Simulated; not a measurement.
# BaVSiH, from a guessed structure to a relaxed one, part 2 of 2

This structure for BaVSiH is made up. Its elements were placed in a known structure type with a cell scaled to their sizes. What cell does the guess relax to, and how far off was it?

DFT, PBE, plane-wave PAW, files of the set soft_1, scalar-relativistic, ferromagnetic start, cell and ions relaxed at zero pressure; PAW set soft_1 (the session's first sound run).

So far: Set-up; Relaxation of the guess. The relaxed cell has a = 4.351, c = 5.202 Å (conventional setting).

## Step 3: Bands of the relaxed cell

A second self-consistent run takes a narrower smearing and the mesh shown in its input; the bands follow along the standard path of the relaxed lattice.

This step: DFT, PBE, plane-wave PAW, files of the set soft_1, scalar-relativistic, ferromagnetic start, bands and density of states at the relaxed cell; PAW set soft_1.

File input.yaml:

```yaml
crystal:
  lattice:
    - [4.3511368219, 0.0, 0.0]
    - [-2.175568411, 3.7681950231, 0.0]
    - [0.0, 0.0, 5.2019298526]
  atoms:
    - { symbol: Ba, position: [0.0, 0.0, -0.0030614459] }
    - { symbol: V, position: [0.6666666667, 0.3333333333, 0.5230275493], spin: 1.3 }
    - { symbol: Si, position: [0.3333333333, 0.6666666667, 0.4815850436] }
    - { symbol: H, position: [0.6666666667, 0.3333333333, 0.862748853] }
magnetization:
  spin_polarized: true
kpoints:
  mp_grid: { grid: [8, 8, 6] }
  band_path:
    path:
      - [[0.0, 0.0, 0.0], [0.5, 0.0, 0.0], [0.33333333, 0.33333333, 0.0], [0.0, 0.0, 0.0], [0.0, 0.0, 0.5], [0.5, 0.0, 0.5], [0.33333333, 0.33333333, 0.5], [0.0, 0.0, 0.5]]
      - [[0.5, 0.0, 0.5], [0.5, 0.0, 0.0]]
      - [[0.33333333, 0.33333333, 0.0], [0.33333333, 0.33333333, 0.5]]
    npoints: 8
scf:
  occupations: { method: fermi_dirac, width: 0.03 }
  n_extra_bands: 9
hamiltonian:
  xc: pbe
  pseudopotentials: { kind: paw, paw: { folder: soft_1 } }
output:
  forces: true
  stress: true
  write_bands: true
  dos: { projected: true }
  write_density: true
  write_potential: true
  elf: true
  volumetric_format: npy
```

Run with:

```console
$ dft run input.yaml --threads 4 --pin off --max-ram 8192MiB --backend cpu --events-out ev --progress --plain --runs-dir out
```

Numbers of over 12 decimals in the logs are rounded to 6 here.

Output:

```text
[...]
Crystal: 4 atoms, lattice volume = 85.290 Å³
Basis set: ecut = 420 eV, 1691 PW (Γ), exchange–correlation on 60×60×72 points (8 copies of the dense FFT grid, shifted against one another)
Bands: 23, of which v1, the nominal top of the filled ones, is band 14 counted from 1 (13 counted from 0)
Symmetry: 6 space group operations
[...]
k-points: 50 of 384 (time reversal used)
[...]
Starting moments: Σ|m| = 1.3 μB on 1 of 4 sites
[...]
SCF iter   1: F=—  HF=-9515.822342 eV  |F-HF|=—  |Δ(HF+E_count)|=         —  Δρ=4.21e-2 (↑3.87e-2 ↓4.21e-2)  dr2=6.88e0  dr2_m=5.69e-2  M=1.925 μB ∫|m|=1.999 μB  β_m=0.30  ethr=3.10e-3  ⟨swp⟩=9.7  Hψ=14936  notcnv=0
[...]
SCF iter   2: F=—  HF=-9514.272672 eV  |F-HF|=—  |Δ(HF+E_count)|=    1.55e0  Δρ=2.77e-2 (↑1.59e-2 ↓2.77e-2)  dr2=1.51e0  dr2_m=1.44e-1  M=2.000 μB ∫|m|=2.192 μB  β_m=0.40  ethr=3.10e-3  ⟨swp⟩=3.0  Hψ=6121  notcnv=0  defer=286
[...]
spin=Collinear: Resta preconditioning applied to the charge; magnetization (m = ρ↑ − ρ↓) channel mixes plain (no charge-response kernel on spin).
SCF iter   3: F=—  HF=-9513.903910 eV  |F-HF|=—  |Δ(HF+E_count)|=   3.69e-1  Δρ=1.94e-2 (↑1.94e-2 ↓1.09e-2)  dr2=2.59e-1  dr2_m=1.33e-1  M=2.000 μB ∫|m|=2.402 μB  β_m=0.70  ethr=3.10e-3  ⟨swp⟩=2.2  Hψ=3840  notcnv=0  defer=284
[...]
SCF iter  13: F=-9514.274891 eV  HF=-9514.274891 eV  |F-HF|=5.15e-10  |Δ(HF+E_count)|=   2.04e-9  Δρ=5.01e-7 (↑5.01e-7 ↓3.14e-7)  dr2=7.25e-10  dr2_m=2.24e-11  M=2.000 μB ∫|m|=2.621 μB  ethr=4.31e-11  ⟨swp⟩=13.1  Hψ=15708  notcnv=0
SCF 1 converged in 13 iterations: F = -9514.274891 eV  dr2 = 7.25e-10
[...]
NSCF: frozen V_eff on 75 k-points
SCF converged after 13 iterations
Magnetization: 2.0000 μB (15.0000 up, 13.0000 down)
Absolute magnetization: 2.6223 μB (∫|ρ↑−ρ↓|, with the PAW one-centre terms)
[...]
Per-site moments (μB) at R_I (Å): [(0.010270, 1.075515), (1.313885, 0.728973), (-0.130958, 1.040062), (-0.00990627, 0.728973)]
Free energy (F): -9514.274891 eV
[...]
Internal energy: -9514.271576 eV  (E = F + TS)
E sigma→0 (E₀):  -9514.273234 eV
Entropy (-TS):   -0.003314 eV (-0.829 meV/atom)
Fermi energy:    8.266221 eV
[...]
--- Forces (eV/Å), atoms counted from 1 ---
  atom   1  Ba    -0.00000000    -0.00000000     0.00605238
  atom   2  V     -0.00000000    -0.00000000     0.00053435
  atom   3  Si    -0.00000000    -0.00000000    -0.00874918
  atom   4  H     -0.00000000    -0.00000000     0.00215693
  max |Σ_I F_I| component: 5.53e-6 eV/Å
--- Stress (GPa, compression-positive) ---
       -0.043865       0.000000      -0.000000
        0.000000      -0.043865      -0.000000
       -0.000000      -0.000000       0.146624
  P = ⅓ Tr σ = 0.0196 GPa (0.196 kbar)
--- Band table (eV; the first three rows and the last of 100) ---
  k-point 0 ↑: bands = [... 10 lower, 6.4448, 6.4448, 7.7008, 7.7355, 7.7355, 9.8980, 10.1625, 10.1625, ... 5 higher]
  k-point 1 ↑: bands = [... 10 lower, 6.4259, 6.4259, 7.4158, 7.7119, 7.7119, 10.0830, 10.2678, 10.2678, ... 5 higher]
  k-point 2 ↑: bands = [... 10 lower, 6.3937, 6.3937, 7.0234, 7.6467, 7.6467, 10.0704, 10.6379, 10.6379, ... 5 higher]
  k-point 49 ↓: bands = [... 10 lower, 6.2566, 7.0921, 7.3026, 8.9519, 9.2224, 9.3808, 9.8684, 10.5726, ... 5 higher]
```

Wall time 13 s (4 threads of Arm Neoverse V1, shared host); peak memory 0.56 GiB.

This step gave:

- free energy: -9514.2749 eV
- energy at zero smearing: -9514.2732 eV
- smearing term TS: 0.003314 eV
- Fermi energy: 8.266 eV
- absolute magnetization: 2.622 μB
- site moments: 0.01027, 1.314, -0.1310, -0.009906 μB
- pressure: 0.01963 GPa

From bands.tsv, the bands that come nearest the Fermi level along the path, at its corners, in eV from the Fermi level:

```
point  band_12_up  band_13_up  band_14_up  band_15_up  band_16_up  band_11_dn  band_12_dn  band_13_dn
    Γ       -0.57       -0.53       -0.53        1.63        1.90       -1.19       -0.49        1.39
    M       -1.03       -0.66       -0.32        0.33        1.04       -1.32       -0.38        0.75
    K       -1.93       -0.59       -0.43        0.39        0.55       -1.54       -1.47        0.65
    Γ       -0.57       -0.53       -0.53        1.63        1.90       -1.19       -0.49        1.39
    A       -1.37       -0.66       -0.66        1.66        2.94       -1.25       -1.01        0.95
    L       -1.08       -0.49       -0.39        0.02        0.38       -1.31       -0.69        0.64
    H       -1.26       -0.67       -0.47        0.03        0.31       -1.13       -1.01        0.68
    A       -1.37       -0.66       -0.66        1.66        2.94       -1.25       -1.01        0.95
    L       -1.08       -0.49       -0.39        0.02        0.38       -1.31       -0.69        0.64
    M       -1.03       -0.66       -0.32        0.33        1.04       -1.32       -0.38        0.75
    K       -1.93       -0.59       -0.43        0.39        0.55       -1.54       -1.47        0.65
    H       -1.26       -0.67       -0.47        0.03        0.31       -1.13       -1.01        0.68
```

Spin density in the ac plane at fractional y = 0.333, with atoms of V and H within 0.2 Å of it.

Ten even steps from '0' (-0.1 e/Å³) to '9' (1.9 e/Å³), each cell a mean:
```
00000000000000
00000000000000
00000000000000
00000000000000
00000000000000
00000001222100
00000002576200
00000002597200
00000001454200
00000001111100
00000000000000
00000000000000
00000000000000
00000000000000
00000000000000
00000000000000
```
Columns run along a (4.4 Å), rows up along c (5.2 Å). Atoms in or near the plane, at fractional coordinates: V at (0.67, 0.52), H at (0.67, 0.86).

Electrostatic potential energy in the ac plane at fractional y = 0.333, with atoms of V and H within 0.2 Å of it. With pseudopotentials it is smooth inside the atoms' cores, unlike the true potential.

Ten even steps from '0' (-32 eV) to '9' (11 eV), each cell a mean:
```
88788999878999
98888999614999
99999999625999
99999999878999
99999998656799
99999985101479
99999971000058
99999961000058
99999972000169
99999986312589
99999998777899
99999999999999
99999999999999
98889999999999
88888999999999
88778999999999
```
Columns run along a (4.4 Å; values clipped at the 3rd and 97th percentile), rows up along c (5.2 Å). Atoms in or near the plane, at fractional coordinates: V at (0.67, 0.52), H at (0.67, 0.86).

Valence density in the ac plane at fractional y = 0.333, with atoms of V and H within 0.2 Å of it. It is the smooth field of the valence electrons, not physical close to the nuclei.

Values in e/Å³, 16 rows by 14 columns, each cell a mean:
```
 0  0  0  0  0  0  0  0  0  1  0  0  0  0
 0  0  0  0  0  0  0  0  1  1  1  0  0  0
 0  0  0  0  0  0  0  0  1  1  1  0  0  0
 0  0  0  0  0  0  0  0  0  1  1  0  0  0
 0  0  0  0  0  0  0  0  1  1  1  0  0  0
 0  0  0  0  0  0  0  1  2  4  3  1  0  0
 0  0  0  0  0  0  0  2  7 11  9  3  1  0
 0  0  0  0  0  0  0  3  9 15 11  4  1  0
 0  0  0  0  0  0  0  2  5  9  7  2  1  0
 0  0  0  0  0  0  0  0  1  2  2  1  0  0
 0  0  0  0  0  0  0  0  0  0  0  0  0  0
 0  0  0  0  0  0  0  0  0  0  0  0  0  0
 0  0  0  0  0  0  0  0  0  0  0  0  0  0
 0  0  0  0  0  0  0  0  0  0  0  0  0  0
 0  0  0  0  0  0  0  0  0  0  0  0  0  0
 0  0  0  0  0  0  0  0  0  0  0  0  0  0
```
Columns run along a (4.4 Å), rows up along c (5.2 Å). Atoms in or near the plane, at fractional coordinates: V at (0.67, 0.52), H at (0.67, 0.86).

## Step 4: Outcome

```
space group, relaxed : P3m1
conventional cell    : a = 4.351, b = 4.351, c = 5.202 Å; α = 90.0°, β = 90.0°, γ = 120.0°
volume per atom      : 21.32 Å³ (guess 19.31)
total moment         : 2.00 μB in the cell of 4 atoms
```

BaVSiH relaxes to P3m1 with a = 4.351, b = 4.351 and c = 5.202 Å. The guessed volume was 9 % too small. The space group P3m1 was held in the relaxation, so the end point is a stationary structure within it and may be a saddle against distortions or other arrangements. The input starts from parallel moments, and no other start was typed. Bands cross the Fermi level, so it is a metal or semimetal at this level. On the 8×8×6 mesh with the narrower smearing (relaxed on 7×7×6) the largest force component is 0.009 eV/Å and the largest stress component is 0.147 GPa, against the relaxation's thresholds of 0.015 eV/Å and 0.05 GPa. The cutoff wasn't tested. Spin-orbit coupling is left out, which can matter for elements this heavy. No dispersion term is used, so weakly bound directions may come out too long. Nothing here tests whether the compound is stable against decomposition.

[Logs are printed without paths, hosts, clocks, repeated set-up lines and the standing remarks that a program may print on its own settings, such as how far it seeks lower states.]

[Hosts, paths, dates, database ids (printed as entryN), source tags and the programs' standing remarks are cut or masked in the printed files.]
